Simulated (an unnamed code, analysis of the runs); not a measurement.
# Scatterers in a linear Sb chain, part 4 of 5

Which defect blocks the current most, and in which spin?

unnamed code; DFT PBE, plane waves, PAW; relaxation of a chain's period (the session's first sound run).

So far, transmission at the energy nearest the Fermi level, one spin: step 5 (transmission, 14 atoms, defect HH set into the chain) 0.481.

## Step 7: Relaxing the junction, 12 atoms, defect one Sb replaced by Si

This step: DFT PBE, plane waves, PAW; relaxation of a junction in a chain, ends held (unnamed code).

System of this step: linear Sb chain, one Sb replaced by Si. The cell holds 12 atoms: 11 Sb and 1 Si. Cell: a = 7.500 Å, b = 7.500 Å, c = 32.327 Å, α = 90.0°, β = 90.0°, γ = 90.0°. Regions: held atoms, 7 atoms (7 Sb); free atoms, 5 atoms (4 Sb and 1 Si). Vacuum lies along a and b. The structure's axis is c.

5 atoms at the defect are free to relax, while 7 stay where the perfect chain has them, so that the ends still repeat as a lead.

input.yaml

```yaml
crystal:
  lattice:
    - [7.5, 0.0, 0.0]
    - [0.0, 7.5, 0.0]
    - [0.0, 0.0, 32.3270313635]
  atoms:
    - { symbol: Sb, position: [0.5, 0.5, 0.0] }
    - { symbol: Sb, position: [0.5, 0.5, 0.084632556] }
    - { symbol: Sb, position: [0.5, 0.5, 0.169265111] }
    - { symbol: Sb, position: [0.5, 0.5, 0.253897667] }
    - { symbol: Sb, position: [0.5, 0.5, 0.338530223] }
    - { symbol: Sb, position: [0.5, 0.5, 0.423162778] }
    - { symbol: Si, position: [0.5, 0.5, 0.5] }
    - { symbol: Sb, position: [0.5, 0.5, 0.576837222] }
    - { symbol: Sb, position: [0.5, 0.5, 0.661469777] }
    - { symbol: Sb, position: [0.5, 0.5, 0.746102333] }
    - { symbol: Sb, position: [0.5, 0.5, 0.830734889] }
    - { symbol: Sb, position: [0.5, 0.5, 0.915367444] }
kpoints:
  mp_grid: { grid: [1, 1, 2] }
scf:
  occupations: { method: fermi_dirac, width: 0.05 }
hamiltonian:
  xc: pbe
relax:
  constraints: [{ sites: [0, 1, 2, 3, 9, 10, 11] }]
  f_tol: 0.03
  max_steps: 40
```

The run is started by

```
> dft run input.yaml --threads 4 --pin off --max-ram 8192MiB --backend cpu --events-out ev --progress --plain --runs-dir out
```

Numbers of over 12 decimals in the logs are rounded to 6 here.

What it wrote:

```text
[...]
Crystal: 12 atoms, lattice volume = 1818.396 Å³
Basis set: ecut = 420 eV, 35557 PW (Γ), exchange–correlation on 108×108×450 points (8 copies of the dense FFT grid, shifted against one another)
Bands: 102, of which v1, the nominal top of the filled ones, is band 85 counted from 1 (84 counted from 0)
Symmetry: 16 space group operations
[...]
k-points: 2
[...]
SCF iter   1: F=—  HF=-71950.295886 eV  |F-HF|=—  |Δ(HF+E_count)|=         —  Δρ=2.24e-3  dr2=1.35e0  ethr=1.77e-3  ⟨swp⟩=6.0  Hψ=738  notcnv=0  defer=6
[...]
SCF iter   6: F=-71950.231877 eV  HF=-71950.231877 eV  |F-HF|=3.98e-8  |Δ(HF+E_count)|=   4.52e-6  Δρ=1.11e-5  dr2=3.38e-6  ethr=1.33e-8  ⟨swp⟩=5.0  Hψ=652  notcnv=0
SCF 1 converged in 6 iterations: F = -71950.231877 eV  dr2 = 3.38e-6
[...]
relax step   1: F+E_penalty+E_count = -71950.23187676 eV  Δ(F+E_penalty+E_count) = +0.000e0 eV  max|allowed force component| = 3.743e-1 eV/Å  Δτ_max = 0.0000 Å  (6 SCF iters, dr2 threshold 2.25e-5 eV, accepted)
[...]
SCF iter   5: F=-71950.258921 eV  HF=-71950.258922 eV  |F-HF|=8.59e-7  |Δ(HF+E_count)|=   1.14e-6  Δρ=1.04e-5  dr2=2.88e-6  ethr=5.18e-9  ⟨swp⟩=4.0  Hψ=795  notcnv=0
SCF 2 converged in 5 iterations: F = -71950.258921 eV  dr2 = 2.88e-6
relax step   2: F+E_penalty+E_count = -71950.25892117 eV  Δ(F+E_penalty+E_count) = -2.704e-2 eV  max|allowed force component| = 1.792e-1 eV/Å  Δτ_max = 0.0441 Å  (5 SCF iters, dr2 threshold 8.75e-6 eV, accepted)
SCF iter   1: F=—  HF=-71950.266492 eV  |F-HF|=—  |Δ(HF+E_count)|=         —  Δρ=8.61e-4  dr2=8.81e-2  ethr=3.22e-4  ⟨swp⟩=4.0  Hψ=372  notcnv=0  defer=9
[...]
SCF iter   6: F=-71950.259131 eV  HF=-71950.259131 eV  |F-HF|=2.38e-7  |Δ(HF+E_count)|=   3.57e-7  Δρ=3.80e-6  dr2=5.59e-7  ethr=1.19e-9  ⟨swp⟩=5.0  Hψ=760  notcnv=0
SCF 3 converged in 6 iterations: F = -71950.259131 eV  dr2 = 5.59e-7
[...]
relax step   3: F+E_penalty+E_count = -71950.25913087 eV  Δ(F+E_penalty+E_count) = -2.097e-4 eV  max|allowed force component| = 1.899e-1 eV/Å  Δτ_max = 0.0477 Å  (6 SCF iters, dr2 threshold 2.01e-6 eV, accepted)
[...]
relax step   4: F+E_penalty+E_count = -71950.26440619 eV  Δ(F+E_penalty+E_count) = -5.275e-3 eV  max|allowed force component| = 4.267e-3 eV/Å  Δτ_max = 0.0222 Å  (5 SCF iters, dr2 threshold 8.26e-6 eV, accepted)
[...]
SCF iter   3: F=-71950.264407 eV  HF=-71950.264407 eV  |F-HF|=5.39e-8  |Δ(HF+E_count)|=   2.05e-7  Δρ=1.23e-6  dr2=7.21e-8  ethr=5.92e-11  ⟨swp⟩=4.0  Hψ=839  notcnv=0
SCF 5 converged in 3 iterations: F = -71950.264407 eV  dr2 = 7.21e-8
relax step   5: F+E_penalty+E_count = -71950.26440726 eV  Δ(F+E_penalty+E_count) = -1.073e-6 eV  max|allowed force component| = 3.833e-3 eV/Å  Δτ_max = 0.0000 Å  (3 SCF iters, accepted)
SCF converged after 3 iterations
Free energy (F): -71950.264407 eV
[...]
Internal energy: -71950.163944 eV  (E = F + TS)
E sigma→0 (E₀):  -71950.214175 eV
Entropy (-TS):   -0.100464 eV (-8.372 meV/atom)
Fermi energy:    -2.066923 eV
[...]
--- Forces (eV/Å), atoms counted from 1 ---
  atom   1  Sb    -0.00000000     0.00000000     0.00000000
  atom   2  Sb     0.00000000     0.00000000    -0.11240329
  atom   3  Sb     0.00000000     0.00000000    -0.02964478
  atom   4  Sb     0.00000000    -0.00000000     0.04417275
  atom   5  Sb     0.00000000    -0.00000000     0.00033044
  atom   6  Sb    -0.00000000     0.00000000    -0.00383262
  atom   7  Si     0.00000000     0.00000000     0.00000000
  atom   8  Sb    -0.00000000     0.00000000     0.00383262
  atom   9  Sb    -0.00000000     0.00000000    -0.00033044
  atom  10  Sb     0.00000000     0.00000000    -0.04417275
  atom  11  Sb     0.00000000     0.00000000     0.02964478
  atom  12  Sb     0.00000000     0.00000000     0.11240329
  max |Σ_I F_I| component: 1.39e-17 eV/Å
--- Relaxed structure (5 steps of the walk, 5 accepted, 0 SCFs on fresh bases) ---
  F+E_penalty+E_count = -71950.26440726 eV   max|allowed force component| = 3.833e-3 eV/Å
  atoms:
    - { symbol: Sb, position: [0.5, 0.5, 0.0] }
    - { symbol: Sb, position: [0.5, 0.5, 0.084632556] }
    - { symbol: Sb, position: [0.5, 0.5, 0.169265] }
    - { symbol: Sb, position: [0.5, 0.5, 0.253897667] }
    - { symbol: Sb, position: [0.5, 0.5, 0.336748] }
    - { symbol: Sb, position: [0.5, 0.5, 0.424425] }
    - { symbol: Si, position: [0.5, 0.5, 0.5] }
    - { symbol: Sb, position: [0.5, 0.5, 0.575575] }
    - { symbol: Sb, position: [0.5, 0.5, 0.663252] }
    - { symbol: Sb, position: [0.5, 0.5, 0.746102] }
    - { symbol: Sb, position: [0.5, 0.5, 0.830734889] }
    - { symbol: Sb, position: [0.5, 0.5, 0.915367444] }
```

The job ended after 21 s (4 threads of Arm Neoverse V1, shared host; peak memory 2.2 GiB).

Relaxation path:

| step | energy less that of the first step (eV) | largest force component (eV/Å) |
| --- | --- | --- |
| 1 | 0.0000 | 0.3743 |
| 2 | -0.0270 | 0.1792 |
| 3 | -0.0273 | 0.1899 |
| 4 | -0.0325 | 0.0043 |
| 5 | -0.0325 | 0.0038 |

The run keeps the 16 symmetry operations that it works with, so distortions that break them were not tested.

The atoms that moved most (Å):

| atom | dx | dy | dz | length |
| --- | --- | --- | --- | --- |
| Sb9 | 0.000 | 0.000 | 0.058 | 0.058 |
| Sb5 | 0.000 | 0.000 | -0.058 | 0.058 |
| Sb8 | 0.000 | 0.000 | -0.041 | 0.041 |
| Sb6 | 0.000 | 0.000 | 0.041 | 0.041 |

Numbers from this step:

| Property | Result |
| --- | --- |
| energy at zero smearing | -71950.2142 eV |

The largest force component on a free atom ends at 0.004 eV/Å, under the limit of 0.03. Si ends nearest to Sb at 2.44 Å and Sb at 2.44 Å.

## Step 8: The open system, 12 atoms, defect one Sb replaced by Si

This step: DFT PBE, plane waves, PAW; transmission of a junction in a chain (unnamed code).

The transmission is computed for this geometry in the same way.

input.yaml

```yaml
crystal:
  lattice:
    - [7.5, 0.0, 0.0]
    - [0.0, 7.5, 0.0]
    - [0.0, 0.0, 32.3270313635]
  atoms:
    - { symbol: Sb, position: [0.5, 0.5, 0.0] }
    - { symbol: Sb, position: [0.5, 0.5, 0.084632556] }
    - { symbol: Sb, position: [0.5, 0.5, 0.169265111] }
    - { symbol: Sb, position: [0.5, 0.5, 0.253897667] }
    - { symbol: Sb, position: [0.5, 0.5, 0.3367482555] }
    - { symbol: Sb, position: [0.5, 0.5, 0.4244246472] }
    - { symbol: Si, position: [0.5, 0.5, 0.5] }
    - { symbol: Sb, position: [0.5, 0.5, 0.5755753528] }
    - { symbol: Sb, position: [0.5, 0.5, 0.6632517445] }
    - { symbol: Sb, position: [0.5, 0.5, 0.746102333] }
    - { symbol: Sb, position: [0.5, 0.5, 0.830734889] }
    - { symbol: Sb, position: [0.5, 0.5, 0.915367444] }
kpoints:
  mp_grid: { grid: [1, 1, 4] }
scf:
  occupations: { method: fermi_dirac, width: 0.05 }
hamiltonian:
  xc: pbe
output:
  transmission:
    e_range: [-2, 2]
    de: 0.035
    kmesh: [1, 1]
    reduced_basis: true
    leads: [[11, 0]]
  dos: { projected: true, e_range: [-4, 3] }
  write_potential: true
  write_density: true
  volumetric_format: npy
```

What it wrote:

```text
[...]
Crystal: 12 atoms, lattice volume = 1818.396 Å³
Basis set: ecut = 420 eV, 35557 PW (Γ)
Bands: 102, of which v1, the nominal top of the filled ones, is band 85 counted from 1 (84 counted from 0)
Symmetry: 16 space group operations
[...]
k-points: 3 of 4
[...]
SCF iter   1: F=—  HF=-71950.455319 eV  |F-HF|=—  |Δ(HF+E_count)|=         —  Δρ=3.09e-3  dr2=2.24e0  ethr=1.77e-3  ⟨swp⟩=6.3  Hψ=1150  notcnv=0  defer=4
[...]
SCF iter   8: F=-71950.322500 eV  HF=-71950.322500 eV  |F-HF|=2.62e-10  |Δ(HF+E_count)|=   1.57e-7  Δρ=1.24e-6  dr2=4.14e-8  ethr=5.92e-11  ⟨swp⟩=13.3  Hψ=979  notcnv=0
SCF 1 converged in 8 iterations: F = -71950.322500 eV  dr2 = 4.14e-8
[...]
transmission: 41 of 246 steps passed
transmission: 82 of 246 steps passed
[...]
transmission: 246 of 246 steps passed
[...]
SCF converged after 8 iterations
Free energy (F): -71950.322500 eV
[...]
Internal energy: -71950.231487 eV  (E = F + TS)
E sigma→0 (E₀):  -71950.276994 eV
Entropy (-TS):   -0.091012 eV (-7.584 meV/atom)
Fermi energy:    -2.114344 eV
[...]
--- Band table (eV) ---
  k-point 0: bands = [... 81 lower, -2.4077, -2.4077, -2.3872, -2.3872, -2.1107, -1.5753, -1.5753, -1.3508, ... 13 higher]
  k-point 1: bands = [... 81 lower, -2.5958, -2.5958, -2.1880, -2.1880, -1.7253, -1.7253, -1.6360, -1.2040, ... 13 higher]
  k-point 2: bands = [... 81 lower, -2.7508, -2.7508, -2.0176, -2.0176, -1.8972, -1.8972, -1.1648, -1.0613, ... 13 higher]
--- Transmission ---
  basis      : 497 plane waves across, 41 finite elements along
  points     : 1, standing for a mesh of 1 x 1
[...]
filled         : 26.5 meV under the level at which it is neutral
    channels       : 3.000000e0 a spin
[...]
junction   : crystal 0 to crystal 0, 0.67 to 30.26 Å
    transmission   : 2.664919e0 a spin
[...]
conductance    : 3.6638e14 S/m² at 300 K (3.6631e14 on every other energy)
[...]
resistance     : 3.0947e-4 Ω µm² beyond half of each lead's own
```

The job ended after 38 s (4 threads; peak memory 3 GiB).

This step gave:

- energy at zero smearing: -71950.2770 eV
- transmission at the energy nearest the Fermi level, one spin: 2.665
- step of the lead's Hamiltonian: 65.7 meV
- conductance of the junction: 2.660 G₀

The transmission, one spin by energy, zero at the Fermi level:

| energy (eV) | transmission, one spin |
| --- | --- |
| -2.00 | 0.964 |
| -1.90 | 0.960 |
| -1.79 | 0.955 |
| -1.69 | 0.951 |
| -1.61 | 1.49 |
| -1.58 | 1.30 |
| -1.48 | 1.52 |
| -1.37 | 1.98 |
| -1.23 | 2.55 |
| -1.12 | 2.83 |
| -1.02 | 2.91 |
| -0.92 | 2.83 |
| -0.81 | 2.73 |
| -0.70 | 2.71 |
| -0.60 | 2.76 |
| -0.49 | 2.83 |
| -0.39 | 2.87 |
| -0.28 | 2.85 |
| -0.18 | 2.80 |
| -0.07 | 2.72 |
| -0.01 | 2.66 |
| 0.07 | 2.60 |
| 0.17 | 2.51 |
| 0.28 | 2.40 |
| 0.38 | 2.28 |
| 0.48 | 2.17 |
| 0.59 | 2.07 |
| 0.69 | 2.00 |
| 0.80 | 1.95 |
| 0.91 | 1.93 |
| 1.01 | 1.93 |
| 1.11 | 1.95 |
| 1.22 | 1.97 |
| 1.36 | 1.98 |
| 1.47 | 1.95 |
| 1.57 | 1.88 |
| 1.68 | 1.75 |
| 1.78 | 1.56 |
| 1.89 | 1.32 |
| 1.99 | 1.05 |

The open channels of the lead, one spin by energy, zero at the Fermi level:

| energy (eV) | open channels of the lead, one spin |
| --- | --- |
| -2.000 | 1 |
| -1.895 | 1 |
| -1.790 | 1 |
| -1.685 | 1 |
| -1.615 | 3 |
| -1.510 | 3 |
| -1.405 | 3 |
| -1.300 | 3 |
| -1.195 | 3 |
| -1.090 | 3 |
| -0.985 | 3 |
| -0.915 | 3 |
| -0.810 | 3 |
| -0.705 | 3 |
| -0.600 | 3 |
| -0.495 | 3 |
| -0.390 | 3 |
| -0.285 | 3 |
| -0.215 | 3 |
| -0.110 | 3 |
| -0.005 | 3 |
| 0.100 | 3 |
| 0.205 | 3 |
| 0.310 | 3 |
| 0.415 | 3 |
| 0.485 | 3 |
| 0.590 | 3 |
| 0.695 | 3 |
| 0.800 | 3 |
| 0.905 | 3 |
| 1.010 | 3 |
| 1.115 | 3 |
| 1.185 | 3 |
| 1.290 | 3 |
| 1.395 | 3 |
| 1.500 | 3 |
| 1.605 | 3 |
| 1.710 | 3 |
| 1.815 | 3 |
| 1.885 | 3 |

Projected DOS an atom over height of the atomic layer and energy from the Fermi level. Layers: Sb Sb Sb Sb Sb Sb Si Sb Sb Sb Sb Sb (hydrogen named only where alone); broadened by a Gaussian of 0.15 eV, since few k-points sample the long cell.

Values in states/eV, 22 rows by 12 columns, each cell a mean:
```
0.38 0.64 1.33 1.41 0.84 0.37 0.57 0.37 0.84 1.41 1.33 0.64
0.82 0.55 0.47 0.88 0.81 0.35 0.37 0.35 0.81 0.88 0.47 0.55
1.44 0.82 0.34 1.13 1.20 0.49 0.56 0.49 1.20 1.13 0.34 0.82
0.66 0.87 0.64 0.63 0.95 0.62 0.48 0.62 0.95 0.63 0.64 0.87
0.39 1.21 0.98 0.48 1.21 0.82 0.55 0.82 1.21 0.48 0.98 1.21
0.78 0.81 0.99 0.56 0.94 0.98 0.49 0.98 0.94 0.56 0.99 0.81
1.17 0.56 1.12 0.65 0.86 1.15 0.53 1.15 0.86 0.65 1.12 0.56
1.09 0.81 1.01 0.91 0.84 1.41 0.57 1.41 0.84 0.91 1.01 0.81
1.02 1.06 1.03 1.01 0.98 1.39 0.86 1.39 0.98 1.01 1.03 1.06
0.88 1.42 1.13 1.06 1.16 1.42 1.46 1.42 1.16 1.06 1.13 1.42
1.43 1.54 1.25 1.27 1.46 1.85 1.87 1.85 1.46 1.27 1.25 1.54
2.12 1.90 1.66 2.23 2.31 1.79 1.48 1.79 2.31 2.23 1.66 1.90
1.82 1.97 2.18 2.39 1.79 0.97 0.69 0.97 1.79 2.39 2.18 1.97
0.64 0.68 0.70 0.65 0.45 0.27 0.23 0.27 0.45 0.65 0.70 0.68
0.16 0.18 0.22 0.21 0.18 0.14 0.16 0.14 0.18 0.21 0.22 0.18
0.12 0.13 0.15 0.15 0.14 0.12 0.14 0.12 0.14 0.15 0.15 0.13
0.18 0.17 0.13 0.12 0.14 0.18 0.17 0.18 0.14 0.12 0.13 0.17
0.21 0.20 0.17 0.15 0.16 0.19 0.19 0.19 0.16 0.15 0.17 0.20
0.23 0.22 0.20 0.16 0.15 0.15 0.17 0.15 0.15 0.16 0.20 0.22
0.21 0.20 0.19 0.18 0.18 0.17 0.17 0.17 0.18 0.18 0.19 0.20
0.21 0.22 0.23 0.24 0.27 0.26 0.24 0.26 0.27 0.24 0.23 0.22
0.35 0.36 0.36 0.34 0.36 0.32 0.29 0.32 0.36 0.34 0.36 0.36
```
Columns: height of the atomic layer (Å) from 0 to 29.6 (not evenly spaced); rows upwards: energy from the Fermi level (eV) from -3.98 to 1.47.

The conductance is 2.66 G₀, with 3 channels a spin open in the lead. The lead's Hamiltonian steps by 65.7 meV, which the program calls too much for a lead.

## Step 9: Conductance and thermopower from T(E), 12 atoms

This step: Landauer integrals over the computed T(E), interpolated linearly between its energies (analysis of the runs above).

Numbers from this step:

```yaml
conductance_at_300_k_interpolated_from_t_e: 2.660 G₀
thermopower_at_300_k: 2.295 μV/K
lorenz_number_over_l0: 0.9980
```

T(E) held rigid; rough near sharp steps of T(E). Table of conductance at 300 K by shift of the leads' level:

| shift of the leads' level (eV) | conductance at 300 K (G₀) |
| --- | --- |
| -1.65 | 1.11 |
| -1.55 | 1.36 |
| -1.45 | 1.64 |
| -1.40 | 1.85 |
| -1.30 | 2.28 |
| -1.20 | 2.63 |
| -1.10 | 2.85 |
| -1.05 | 2.89 |
| -0.95 | 2.86 |
| -0.85 | 2.77 |
| -0.75 | 2.72 |
| -0.65 | 2.74 |
| -0.60 | 2.76 |
| -0.50 | 2.83 |
| -0.40 | 2.86 |
| -0.30 | 2.85 |
| -0.20 | 2.81 |
| -0.15 | 2.77 |
| -0.05 | 2.70 |
| 0.05 | 2.62 |
| 0.15 | 2.52 |
| 0.20 | 2.47 |
| 0.30 | 2.37 |
| 0.40 | 2.26 |
| 0.50 | 2.16 |
| 0.60 | 2.07 |
| 0.65 | 2.03 |
| 0.75 | 1.97 |
| 0.85 | 1.94 |
| 0.95 | 1.93 |
| 1.05 | 1.94 |
| 1.10 | 1.94 |
| 1.20 | 1.96 |
| 1.30 | 1.98 |
| 1.40 | 1.97 |
| 1.45 | 1.95 |
| 1.55 | 1.89 |
| 1.65 | 1.78 |

T(E) held rigid; rough near sharp steps of T(E). Thermopower at 300 K against shift of the leads' level:

shift of the leads' level (eV), thermopower at 300 K (μV/K) and a bar from the least value:
```
    -1.65      -21.5 
    -1.55       -9.1 ##############
    -1.40      -17.2 #####
    -1.30      -12.7 ##########
    -1.20       -8.1 ###############
    -1.10       -3.4 ####################
    -0.95        2.0 ##########################
    -0.85        2.1 ##########################
    -0.75        0.4 ########################
    -0.65       -1.2 ######################
    -0.50       -1.4 ######################
    -0.40       -0.3 #######################
    -0.30        0.8 #########################
    -0.15        1.8 ##########################
    -0.05        2.1 ##########################
     0.05        2.5 ##########################
     0.15        2.8 ###########################
     0.30        3.3 ###########################
     0.40        3.5 ############################
     0.50        3.3 ###########################
     0.65        2.5 ##########################
     0.75        1.7 ##########################
     0.85        0.8 #########################
     0.95        0.1 ########################
     1.10       -0.7 #######################
     1.20       -0.7 #######################
     1.30       -0.2 ########################
     1.40        0.8 #########################
     1.55        3.3 ###########################
     1.65        5.7 ##############################
```

The two levels move by half the bias each and T(E) is held rigid. Current from the zero-bias T(E) against bias:

| bias (V) | current from the zero-bias T(E) (μA) |
| --- | --- |
| 0.000 | 0 |
| 0.100 | 20.6 |
| 0.200 | 41.2 |
| 0.300 | 61.7 |
| 0.400 | 82.2 |
| 0.500 | 103 |
| 0.600 | 123 |
| 0.700 | 143 |
| 0.800 | 163 |
| 0.900 | 183 |
| 1.000 | 202 |
| 1.100 | 221 |
| 1.200 | 240 |
| 1.300 | 259 |
| 1.400 | 277 |
| 1.500 | 295 |
| 1.600 | 314 |
| 1.700 | 332 |
| 1.800 | 350 |
| 1.900 | 369 |
| 2.000 | 387 |

The thermopower is 2.30 μV/K. The Lorenz ratio is 1.00, where the Wiedemann-Franz law gives 1. Moving the level by up to 0.1 eV either way gives 2.0 to 2.6 μV/K.

(Continued in part 5 of 5.)

[Logs are printed without paths, hosts, clocks, repeated set-up lines and the standing remarks that a program may print on its own settings, such as how far it seeks lower states.]

[Hosts, paths, dates, database ids (printed as entryN), source tags and the programs' standing remarks are cut or masked in the printed files.]
